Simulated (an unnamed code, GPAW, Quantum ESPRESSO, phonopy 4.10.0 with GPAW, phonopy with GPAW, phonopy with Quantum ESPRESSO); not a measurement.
# BeAgBr3 (Pm-3m): frozen phonons in the unit cell, part 2 of 2

Wanted: relaxed cell and Γ modes of BeAgBr3 (Pm-3m), from more than one program.

Quantum ESPRESSO 7.5; DFT LDA, scalar-relativistic, plane waves, JTH PAW pseudopotentials (first level; the others are named where they enter).

So far. Step 5 (From forces to phonons, Quantum ESPRESSO LDA (own cell)): The lowest optical mode at Γ is imaginary, 228i cm⁻¹. Step 6 (Displaced cells, GPAW LDA szp(dzp)): The largest force components lie between 0.019 and 0.091 eV/Å. The forces don't sum to zero: up to 0.0043 eV/Å is left over, a ripple of the grid that the frequencies inherit.

The structure was built from a prototype and need not be the compound's stable phase.

### 7. From forces to phonons, GPAW LDA szp(dzp)

Level of this step: DFT LDA, scalar-relativistic, numerical atomic orbitals (szp(dzp)), GPAW PAW setups (phonopy 4.10.0 with GPAW).

Input file phonons.py:

```python
import numpy as np
import phonopy

ph = phonopy.load('phonopy_disp.yaml', produce_fc=False, is_nac=False)
f = np.load('forces.npy')
ph.forces = f - f.mean(axis=1, keepdims=True)
ph.produce_force_constants()
ph.symmetrize_force_constants()
ph.run_qpoints([[0, 0, 0]])
print('THz', np.round(ph.qpoints.frequencies[0], 3))
ph.set_irreps([0, 0, 0], degeneracy_tolerance=0.05)
ph.show_irreps()
```

Command:

```sh
$ python phonons.py
```

Log:

```text
THz [-5.273 -5.273 -5.273 -2.49  -2.49  -2.49  -1.699 -1.699 -1.699 -0.
  0.     0.     5.361  5.361  5.361]

-------------------------------
  Irreducible representations
-------------------------------
q-point: [0. 0. 0.]
Point group: m-3m
Point group at q-point: m-3m

Original rotation matrices:

     1         2         3         4         5         6
 --------  --------  --------  --------  --------  --------
  1  0  0  -1  0  0   0 -1  0   0  1  0  -1  0  0   1  0  0
  0  1  0   0 -1  0   1  0  0  -1  0  0   0 -1  0   0  1  0
  0  0  1   0  0 -1   0  0  1   0  0 -1   0  0  1   0  0 -1

     7         8         9        10        11        12
 --------  --------  --------  --------  --------  --------
  0  1  0   0 -1  0   1  0  0  -1  0  0   0 -1  0   0  1  0
 -1  0  0   1  0  0   0 -1  0   0  1  0  -1  0  0   1  0  0
  0  0  1   0  0 -1   0  0 -1   0  0  1   0  0 -1   0  0  1

    13        14        15        16        17        18
 --------  --------  --------  --------  --------  --------
 -1  0  0   1  0  0   0  1  0   0 -1  0   0  0  1   0  0 -1
  0  1  0   0 -1  0   1  0  0  -1  0  0   1  0  0  -1  0  0
  0  0 -1   0  0  1   0  0 -1   0  0  1   0  1  0   0 -1  0

    19        20        21        22        23        24
 --------  --------  --------  --------  --------  --------
  0  0  1   0  0 -1   0  0  1   0  0 -1   0  0  1   0  0 -1
  0 -1  0   0  1  0  -1  0  0   1  0  0   0  1  0   0 -1  0
  1  0  0  -1  0  0   0 -1  0   0  1  0  -1  0  0   1  0  0

    25        26        27        28        29        30
 --------  --------  --------  --------  --------  --------
  0  0 -1   0  0  1   0  0 -1   0  0  1   0  0 -1   0  0  1
  1  0  0  -1  0  0   0 -1  0   0  1  0  -1  0  0   1  0  0
  0 -1  0   0  1  0  -1  0  0   1  0  0   0  1  0   0 -1  0

    31        32        33        34        35        36
 --------  --------  --------  --------  --------  --------
  0  0 -1   0  0  1   0  1  0   0 -1  0   1  0  0  -1  0  0
[...]
37        38        39        40        41        42
 --------  --------  --------  --------  --------  --------
[...]
43        44        45        46        47        48
 --------  --------  --------  --------  --------  --------
[...]
Transformation matrix:

 1.000  0.000  0.000
 0.000  1.000  0.000
 0.000  0.000  1.000

Rotation matrices after transformation matrix:

     E         i        C4        S4       C4^2       sgh
 --------  --------  --------  --------  --------  --------
[...]
C4        S4       C4^2       sgh       C2        sgd
 --------  --------  --------  --------  --------  --------
[...]
C4^2       sgh       C2        sgd       C3        S6
 --------  --------  --------  --------  --------  --------
[...]
C2        sgd       C3        S6        C4        S4
 --------  --------  --------  --------  --------  --------
[...]
C3        S6        C2        sgd       C3        S6
 --------  --------  --------  --------  --------  --------
[...]
C4        S4        C3        S6        C4        S4
 --------  --------  --------  --------  --------  --------
[...]
0  1  0   0 -1  0   0  0  1   0  0 -1   0  0  1   0  0 -1
  1  0  0  -1  0  0   1  0  0  -1  0  0   0 -1  0   0  1  0

    C3        S6        C2        sgd       C3        S6
 --------  --------  --------  --------  --------  --------
  0 -1  0   0  1  0  -1  0  0   1  0  0   0 -1  0   0  1  0
  0  0  1   0  0 -1   0  0  1   0  0 -1   0  0 -1   0  0  1
 -1  0  0   1  0  0   0  1  0   0 -1  0   1  0  0  -1  0  0

    C2        sgd       C3        S6        C4        S4
 --------  --------  --------  --------  --------  --------
 -1  0  0   1  0  0   0  1  0   0 -1  0   1  0  0  -1  0  0
  0  0 -1   0  0  1   0  0 -1   0  0  1   0  0 -1   0  0  1
  0 -1  0   0  1  0  -1  0  0   1  0  0   0  1  0   0 -1  0

Character table:

  1 (  -5.273): T1u
    ( 3,   0.0) ( 3, 180.0) ( 1,   0.0) ( 1, 180.0) ( 1, 180.0) ( 1,   0.0)
    ( 1,   0.0) ( 1, 180.0) ( 1, 180.0) ( 1,   0.0) ( 1, 180.0) ( 1,   0.0)
    ( 1, 180.0) ( 1,   0.0) ( 1, 180.0) ( 1,   0.0) ( 0,   0.0) ( 0,   0.0)
    ( 1, 180.0) ( 1,   0.0) ( 0,   0.0) ( 0,   0.0) ( 1,   0.0) ( 1, 180.0)
    ( 0,   0.0) ( 0,   0.0) ( 1, 180.0) ( 1,   0.0) ( 0,   0.0) ( 0,   0.0)
    ( 1,   0.0) ( 1, 180.0) ( 0,   0.0) ( 0,   0.0) ( 1,   0.0) ( 1, 180.0)
    ( 0,   0.0) ( 0,   0.0) ( 1, 180.0) ( 1,   0.0) ( 0,   0.0) ( 0,   0.0)
    ( 1, 180.0) ( 1,   0.0) ( 0,   0.0) ( 0,   0.0) ( 1,   0.0) ( 1, 180.0)

  4 (  -2.490): T2u
    ( 3,   0.0) ( 3, 180.0) ( 1, 180.0) ( 1,   0.0) ( 1, 180.0) ( 1,   0.0)
    ( 1, 180.0) ( 1,   0.0) ( 1, 180.0) ( 1,   0.0) ( 1,   0.0) ( 1, 180.0)
    ( 1, 180.0) ( 1,   0.0) ( 1,   0.0) ( 1, 180.0) ( 0,   0.0) ( 0,   0.0)
    ( 1,   0.0) ( 1, 180.0) ( 0,   0.0) ( 0,   0.0) ( 1, 180.0) ( 1,   0.0)
    ( 0,   0.0) ( 0,   0.0) ( 1,   0.0) ( 1, 180.0) ( 0,   0.0) ( 0,   0.0)
    ( 1, 180.0) ( 1,   0.0) ( 0,   0.0) ( 0,   0.0) ( 1, 180.0) ( 1,   0.0)
    ( 0,   0.0) ( 0,   0.0) ( 1,   0.0) ( 1, 180.0) ( 0,   0.0) ( 0,   0.0)
    ( 1,   0.0) ( 1, 180.0) ( 0,   0.0) ( 0,   0.0) ( 1, 180.0) ( 1,   0.0)

  7 (  -1.699): T1u
[...]
10 (  -0.000): T1u
[...]
13 (   5.361): T1u
    ( 3,   0.0) ( 3, 180.0) ( 1,   0.0) ( 1, 180.0) ( 1, 180.0) ( 1,   0.0)
    ( 1,   0.0) ( 1, 180.0) ( 1, 180.0) ( 1,   0.0) ( 1, 180.0) ( 1,   0.0)
    ( 1, 180.0) ( 1,   0.0) ( 1, 180.0) ( 1,   0.0) ( 0,   0.0) ( 0,   0.0)
    ( 1, 180.0) ( 1,   0.0) ( 0,   0.0) ( 0,   0.0) ( 1,   0.0) ( 1, 180.0)
    ( 0,   0.0) ( 0,   0.0) ( 1, 180.0) ( 1,   0.0) ( 0,   0.0) ( 0,   0.0)
    ( 1,   0.0) ( 1, 180.0) ( 0,   0.0) ( 0,   0.0) ( 1,   0.0) ( 1, 180.0)
    ( 0,   0.0) ( 0,   0.0) ( 1, 180.0) ( 1,   0.0) ( 0,   0.0) ( 0,   0.0)
    ( 1, 180.0) ( 1,   0.0) ( 0,   0.0) ( 0,   0.0) ( 1,   0.0) ( 1, 180.0)
```

Worked out from the results:

```
highest optical zone-centre mode (no LO-TO term) : 178.8 cm⁻¹
lowest optical zone-centre mode                  : -175.9 cm⁻¹
```

No LO-TO term; unit eigenvectors of the mass-weighted matrix. Modes at Γ, with each element's share of the kinetic energy (negative means imaginary):

| mode | frequency (cm⁻¹) | symmetry | Ag % | Be % | Br % |
| --- | --- | --- | --- | --- | --- |
| 1 | -175.9 | T1u | 1 | 86 | 13 |
| 2 | -175.9 | T1u | 1 | 86 | 13 |
| 3 | -175.9 | T1u | 1 | 86 | 13 |
| 4 | -83.0 | T2u | 0 | 0 | 100 |
| 5 | -83.0 | T2u | 0 | 0 | 100 |
| 6 | -83.0 | T2u | 0 | 0 | 100 |
| 7 | -56.7 | T1u | 68 | 6 | 26 |
| 8 | -56.7 | T1u | 68 | 6 | 26 |
| 9 | -56.7 | T1u | 68 | 6 | 26 |
| 10 | 0.0 | T1u | 30 | 3 | 67 |
| 11 | 0.0 | T1u | 30 | 3 | 67 |
| 12 | 0.0 | T1u | 30 | 3 | 67 |
| 13 | 178.8 | T1u | 0 | 6 | 94 |
| 14 | 178.8 | T1u | 0 | 6 | 94 |
| 15 | 178.8 | T1u | 0 | 6 | 94 |

Displacements in mode 2 (-175.9 cm⁻¹), the largest set to 1:
```
Ag1  0.00  0.00  0.03
Be2  0.00  0.01  1.00
Br3  0.00  0.00  0.02
Br4  0.00  0.00 -0.09
Br5  0.00  0.00 -0.09
```

Displacements in mode 15 (178.8 cm⁻¹), the largest set to 1:
```
Ag1  0.00  0.00 -0.05
Be2  0.00  0.02 -0.85
Br3  0.00  0.01  1.00
Br4  0.00 -0.02 -0.42
Br5  0.00  0.01 -0.42
```

The highest optical mode goes from 149 cm⁻¹ in the first level to 179 cm⁻¹ in the same cell.

### 8. The two compared: Quantum ESPRESSO LDA JTH PAW 50 (own cell) and GPAW LDA szp(dzp)

Both runs label their modes, so like is set beside like.

Worked out from the results:

| Quantity | Value |
| --- | --- |
| root-mean-square difference | 30.31 cm⁻¹ |
| largest difference | 51.78 cm⁻¹ |

Optical modes, paired by symmetry label. Frequencies side by side, by row:

| q (reciprocal lattice) | mode | Quantum ESPRESSO LDA JTH PAW 50 (own cell) (cm⁻¹) | GPAW LDA szp(dzp) (cm⁻¹) |
| --- | --- | --- | --- |
| 0 0 0 | 1 | -227.7 | -175.9 |
| 0 0 0 | 2 | -227.7 | -175.9 |
| 0 0 0 | 3 | -227.7 | -175.9 |
| 0 0 0 | 4 | -86.62 | -83.05 |
| 0 0 0 | 5 | -86.62 | -83.05 |
| 0 0 0 | 6 | -86.62 | -83.05 |
| 0 0 0 | 7 | -66.69 | -56.69 |
| 0 0 0 | 8 | -66.69 | -56.69 |
| 0 0 0 | 9 | -66.69 | -56.69 |
| 0 0 0 | 13 | 149.1 | 178.8 |
| 0 0 0 | 14 | 149.1 | 178.8 |
| 0 0 0 | 15 | 149.1 | 178.8 |

The largest difference on the solved modes is 51.8 cm⁻¹, 23 % of the first level's largest frequency in size, on a mode that goes from 228i to 176i cm⁻¹.

### 9. The ladder

Results are set side by side.

Optical modes at the zone centre, no LO-TO term. Levels:

| level | volume (Å³/atom) | highest (cm⁻¹) | median (cm⁻¹) | lowest optical (cm⁻¹) | imaginary modes |
| --- | --- | --- | --- | --- | --- |
| Quantum ESPRESSO LDA JTH PAW 50 (own cell) | 21.11 | 149.1 | -76.7 | -227.7 | 9 |
| GPAW LDA szp(dzp) | 21.11 | 178.8 | -69.9 | -175.9 | 9 |

The highest mode spans 149.1 to 178.8 cm⁻¹ over the rows.

### 10. Summary of results

- space group after relaxation: Pm-3m
- highest and lowest optical mode, Quantum ESPRESSO LDA JTH PAW 50 (own cell): 149 and -228 cm⁻¹
- highest and lowest optical mode, GPAW LDA szp(dzp): 179 and -176 cm⁻¹
- highest optical zone-centre mode (no LO-TO term) (first level): 149.1 cm⁻¹

With Quantum ESPRESSO LDA the optical modes of BeAgBr3 at the zone centre run from 228i to 149 cm⁻¹, so the structure is a saddle point at this level. In the first level's cell, GPAW LDA szp(dzp) misses Quantum ESPRESSO LDA JTH PAW 50 by 13 % of its largest frequency in size (root mean square). Imaginary modes count as negative numbers here; near zero a small change of the force constants moves a frequency far, so these shares overstate differences in soft modes and another measure could rank the levels otherwise. The forces of GPAW LDA szp(dzp) don't sum to zero, a ripple of the grid, which takes part in the differences above. Every level has imaginary modes at the zone centre, so this structure is a saddle point. These are harmonic frequencies at zero temperature: anharmonic shifts and linewidths and thermal expansion are left out. In a metal the frequencies hang on the k mesh and the smearing, most of all near Kohn anomalies. The unnamed code's run uses PAW files made for PBE under another functional. The structure is a hypothetical one, built on a prototype. The electrons are smeared by 0.1 eV in the forces, which acts like an electron temperature; in a metal or semimetal, modes can move by several per cent with it and with the k mesh.

Wall times in the study that this comes from, which may hold more runs than are used here (LDA, BeAgBr3, 5 atoms), on shared hosts:

| program | run | k-mesh | cutoff | basis | supercell | hardware | wall time |
| --- | --- | --- | --- | --- | --- | --- | --- |
| unnamed code | SCF | 4×4×4 | 420 eV | – | – | 4 threads of Arm Neoverse V2 | 0.66 s |

[Host names and launcher messages were left out of these logs when they were recorded.]

[Logs are printed without paths, hosts, clocks, repeated set-up lines and the standing remarks that a program may print on its own settings, such as how far it seeks lower states.]

[Hosts, paths, dates, database ids (printed as entryN), source tags and the programs' standing remarks are cut or masked in the printed files.]
